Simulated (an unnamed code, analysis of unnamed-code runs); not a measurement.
# An added hole started on Cr in CrAsO4 (Pnma)

Question: does an added hole stay on the Cr atom where it is started in CrAsO4 (Pnma), and if so, how high is the barrier for a hop to another Cr site nearby? Model: a cell of 48 host atoms.

Main program and level: unnamed code; plane-wave PAW DFT, PBEsol+U; relaxation of all atoms of a supercell at fixed charge in a uniform background; PAW set soft_1.

### Step 1. The starting structure

The cell holds 48 atoms: 8 Cr, 8 As and 32 O. Cell: a = 7.880 Å, b = 10.197 Å, c = 10.987 Å, α = 43.5°, β = 62.9°, γ = 73.6°. It derives from CrAsO4 (space group Pnma). Nearest the centre at fractional (0.500, 0.250, 0.500): O26 at 1.18 Å, As16 at 2.01 Å, O37 at 2.02 Å, O48 at 2.06 Å, As13 at 2.13 Å, O27 at 2.30 Å, O45 at 2.51 Å, Cr6 at 2.55 Å.

Hubbard terms: Cr d 5.0 eV. They were chosen, not fitted, to curb self-interaction in the shells named, the trial site's among them. The two sites are Cr6 and Cr8. The cell's shortest repeat is 7.9 Å. The host's moments were started antiferromagnetic in the unit cell, high spin; both sites carry the same spin direction.

### Step 2. The cell without the carrier

The neutral cell is relaxed first, from small random displacements, so that bond lengths and moments with the carrier can be set beside those of a relaxed cell without it.

Contents of neutral.relax/input.yaml:

```yaml
crystal:
  lattice:
    - [7.0e-08, 6.27739175, 4.76251965]
    - [9.01674211, 1.0e-07, 4.76251965]
    - [9.01674217, 6.27739185, 0.0]
  atoms:
    - { symbol: Cr, position: [0.25, 0.75, 0.25], spin: 3.0 }
    - { symbol: Cr, position: [0.75, 0.25, 0.75], spin: 3.0 }
    - { symbol: Cr, position: [0.25, 0.25, 0.25], spin: 3.0 }
    - { symbol: Cr, position: [0.75, 0.75, 0.75], spin: 3.0 }
    - { symbol: Cr, position: [0.0, 0.0, 0.0], spin: -3.0 }
    - { symbol: Cr, position: [0.5, 0.5, 0.5], spin: -3.0 }
    - { symbol: Cr, position: [0.0, 0.5, 0.0], spin: -3.0 }
    - { symbol: Cr, position: [0.5, 0.0, 0.5], spin: -3.0 }
    - { symbol: As, position: [0.295737, 0.226924, 0.954263] }
    - { symbol: As, position: [0.795737, 0.726924, 0.454263] }
    - { symbol: As, position: [0.226924, 0.795737, 0.523076] }
    - { symbol: As, position: [0.726924, 0.295737, 0.023076] }
    - { symbol: As, position: [0.204263, 0.273076, 0.545737] }
    - { symbol: As, position: [0.704263, 0.773076, 0.045737] }
    - { symbol: As, position: [0.273076, 0.704263, 0.976924] }
    - { symbol: As, position: [0.773076, 0.204263, 0.476924] }
    - { symbol: O, position: [0.388461, 0.783262, 0.590069] }
    - { symbol: O, position: [0.888461, 0.283262, 0.090069] }
    - { symbol: O, position: [0.283262, 0.388461, 0.738208] }
    - { symbol: O, position: [0.783262, 0.888461, 0.238208] }
    - { symbol: O, position: [0.340069, 0.488208, 0.138461] }
    - { symbol: O, position: [0.840069, 0.988208, 0.638461] }
    - { symbol: O, position: [0.488208, 0.840069, 0.033262] }
    - { symbol: O, position: [0.988208, 0.340069, 0.533262] }
    - { symbol: O, position: [0.111539, 0.716738, 0.909931] }
    - { symbol: O, position: [0.611539, 0.216738, 0.409931] }
    - { symbol: O, position: [0.216738, 0.111539, 0.761792] }
    - { symbol: O, position: [0.716738, 0.611539, 0.261792] }
    - { symbol: O, position: [0.159931, 0.011792, 0.361539] }
    - { symbol: O, position: [0.659931, 0.511792, 0.861539] }
    - { symbol: O, position: [0.011792, 0.659931, 0.466738] }
    - { symbol: O, position: [0.511792, 0.159931, 0.966738] }
    - { symbol: O, position: [0.158212, 0.022352, 0.091788] }
    - { symbol: O, position: [0.658212, 0.522352, 0.591788] }
    - { symbol: O, position: [0.022352, 0.658212, 0.727648] }
    - { symbol: O, position: [0.522352, 0.158212, 0.227648] }
    - { symbol: O, position: [0.341788, 0.477648, 0.408212] }
    - { symbol: O, position: [0.841788, 0.977648, 0.908212] }
    - { symbol: O, position: [0.477648, 0.841788, 0.772352] }
    - { symbol: O, position: [0.977648, 0.341788, 0.272352] }
    - { symbol: O, position: [0.234311, 0.355799, 0.015689] }
    - { symbol: O, position: [0.734311, 0.855799, 0.515689] }
    - { symbol: O, position: [0.355799, 0.734311, 0.394201] }
    - { symbol: O, position: [0.855799, 0.234311, 0.894201] }
    - { symbol: O, position: [0.265689, 0.144201, 0.484311] }
    - { symbol: O, position: [0.765689, 0.644201, 0.984311] }
    - { symbol: O, position: [0.144201, 0.765689, 0.105799] }
    - { symbol: O, position: [0.644201, 0.265689, 0.605799] }
basis:
  ecutwfc: 420
  xc_grid: 2
hamiltonian:
  xc: pbesol
  hubbard:
    sites: [{ species: Cr, l: d, u_eff: 5.0 }]
    projectors: ortho-atomic
  pseudopotentials: { kind: paw, paw: { folder: soft_1 }, xc_functional: pbe }
kpoints:
  mp_grid: { grid: [1, 1, 1] }
magnetization:
  spin_polarized: true
  initial_magnetization: 0
  spin_locking: { lock_magnetization: hard }
scf:
  occupations: { method: fermi_dirac, width: 0.01 }
  max_iter: 120
  lower_state_search: "off"
output:
  forces: true
relax:
  f_tol: 0.02
  max_steps: 70
  random_displacement: { amplitude: 0.04, seed: 859 }
checkpoint:
  write: "../neutral.relax.run"
  compress: false
  write_wavefunctions: true
  write_every: 100000
```

The run is started by

```console
> dft run input.yaml --threads 4 --pin off --max-ram 18841MiB --backend cpu --events-out ev --progress --plain --runs-dir out
```

Numbers of over 12 decimals in the logs are rounded to 6 here.

What it wrote:

```text
[... repeated set-up lines and file paths are left out, and long positions are rounded to six places ...]
Engine: dft, aarch64-unknown-linux-gnu
Pseudopotentials: kind: paw
Pseudopotential: Cr, paw, valence charge 14, recommended cutoff 420 eV (normal), soft_1/Cr.paw
Pseudopotential: As, paw, valence charge 15, recommended cutoff 420 eV (normal), soft_1/As.paw
Pseudopotential: O, paw, valence charge 6, recommended cutoff 420 eV (normal), soft_1/O.paw
Functional definition: PBEsol
  exchange = pbesol_x
  correlation = pbesol_c
Crystal: 48 atoms, lattice volume = 539.133 Å³
Basis set: ecut = 420 eV, 10489 PW (Γ), exchange–correlation on 108×144×150 points (8 copies of the dense FFT grid, shifted against one another)
Bands: 260, of which v1, the nominal top of the filled ones, is band 212 counted from 1 (211 counted from 0)
Symmetry: 1 space group operations
k-points: 1
Non-local potential: Cr, projectors of the file, l = 0: 3, l = 1: 2, l = 2: 3, l = 3: 1
Non-local potential: As, projectors of the file, l = 0: 2, l = 1: 2, l = 2: 3, l = 3: 1
Non-local potential: O, projectors of the file, l = 0: 2, l = 1: 2, l = 2: 1
PAW form: soft (Blöchl's): semilocal exchange-correlation on the pseudo side does not see the compensation charge
PAW frozen core: Cr, regenerated for the run's functional, and the local potential with it (the file was generated under x = pbe(κ = 0.804, μ = 0.219515), c = pbe(β = 0.066725))
PAW frozen core: As, regenerated for the run's functional, and the local potential with it (the file was generated under x = pbe(κ = 0.804, μ = 0.219515), c = pbe(β = 0.066725))
[...]
[... 9 atoms left out ...]
  atom  37  O     -0.00300246     0.00011051     0.00473042
  [... 1 atom left out ...]
  atom  39  O      0.00247907     0.00090663     0.00018760
  [... 5 atoms left out ...]
  atom  45  O     -0.00416293     0.00264113    -0.00030861
  [... 2 atoms left out ...]
  atom  48  O     -0.00067177    -0.00195333     0.00045295
  max |Σ_I F_I| component: 1.11e-4 eV/Å
--- Band table (eV) ---
  k-point 0 ↑: bands = ["-64.9646", "-64.9643", "-64.9638", "-64.9629", [... 252 left out ...] "15.8297", "16.1121", "16.1124", "16.1916"]
  k-point 0 ↓: bands = ["-64.9649", "-64.9642", "-64.9641", "-64.9634", [... 252 left out ...] "15.8297", "16.1115", "16.1122", "16.1922"]
Occupation matrices written to <dir>
--- Relaxed structure (5 steps of the walk, 5 accepted, 0 SCFs on fresh bases) ---
  F+E_penalty+E_count = -83213.91711806 eV   max|allowed force component| = 6.801e-3 eV/Å
  atoms:
    - { symbol: Cr, position: [0.249632, 0.749455, 0.250829] }
    - { symbol: Cr, position: [0.749615, 0.249382, 0.750859] }
    [... 3 atoms left out ...]
    - { symbol: Cr, position: [0.499646, 0.499383, 0.500855] }
    [... 1 atom left out ...]
    - { symbol: Cr, position: [0.499952, -0.000290, 0.500546] }
    [... 4 atoms left out ...]
    - { symbol: As, position: [0.204041, 0.272387, 0.546399] }
    [... 2 atoms left out ...]
    - { symbol: As, position: [0.772903, 0.204183, 0.477498] }
    [... 9 atoms left out ...]
    - { symbol: O, position: [0.611177, 0.216597, 0.410942] }
    - { symbol: O, position: [0.216382, 0.110548, 0.762299] }
    [... 9 atoms left out ...]
    - { symbol: O, position: [0.341300, 0.476961, 0.409156] }
    [... 1 atom left out ...]
    - { symbol: O, position: [0.477471, 0.841512, 0.772971] }
    [... 5 atoms left out ...]
    - { symbol: O, position: [0.265852, 0.144195, 0.484593] }
    [... 2 atoms left out ...]
    - { symbol: O, position: [0.644217, 0.265381, 0.606263] }
[key lines of the parts left out:]
SCF converged after 8 iterations
Magnetization: 0.0000 μB (212.0000 up, 212.0000 down)
Free energy (F): -83213.917118 eV
Fermi energy:    8.757755 (↑ 8.757936, ↓ 8.757569) eV
```

Elapsed: 42 s, on 4 threads of Arm Neoverse V1, shared host; peak memory 1.2 GiB.

The largest displacement from an ideal site is 0.008 Å.

(Continued in part 2 of 2.)

[Logs are printed without paths, hosts, clocks, repeated set-up lines and the standing remarks that a program may print on its own settings, such as how far it seeks lower states.]

[Hosts, paths, dates, database ids (printed as entryN), source tags and the programs' standing remarks are cut or masked in the printed files.]
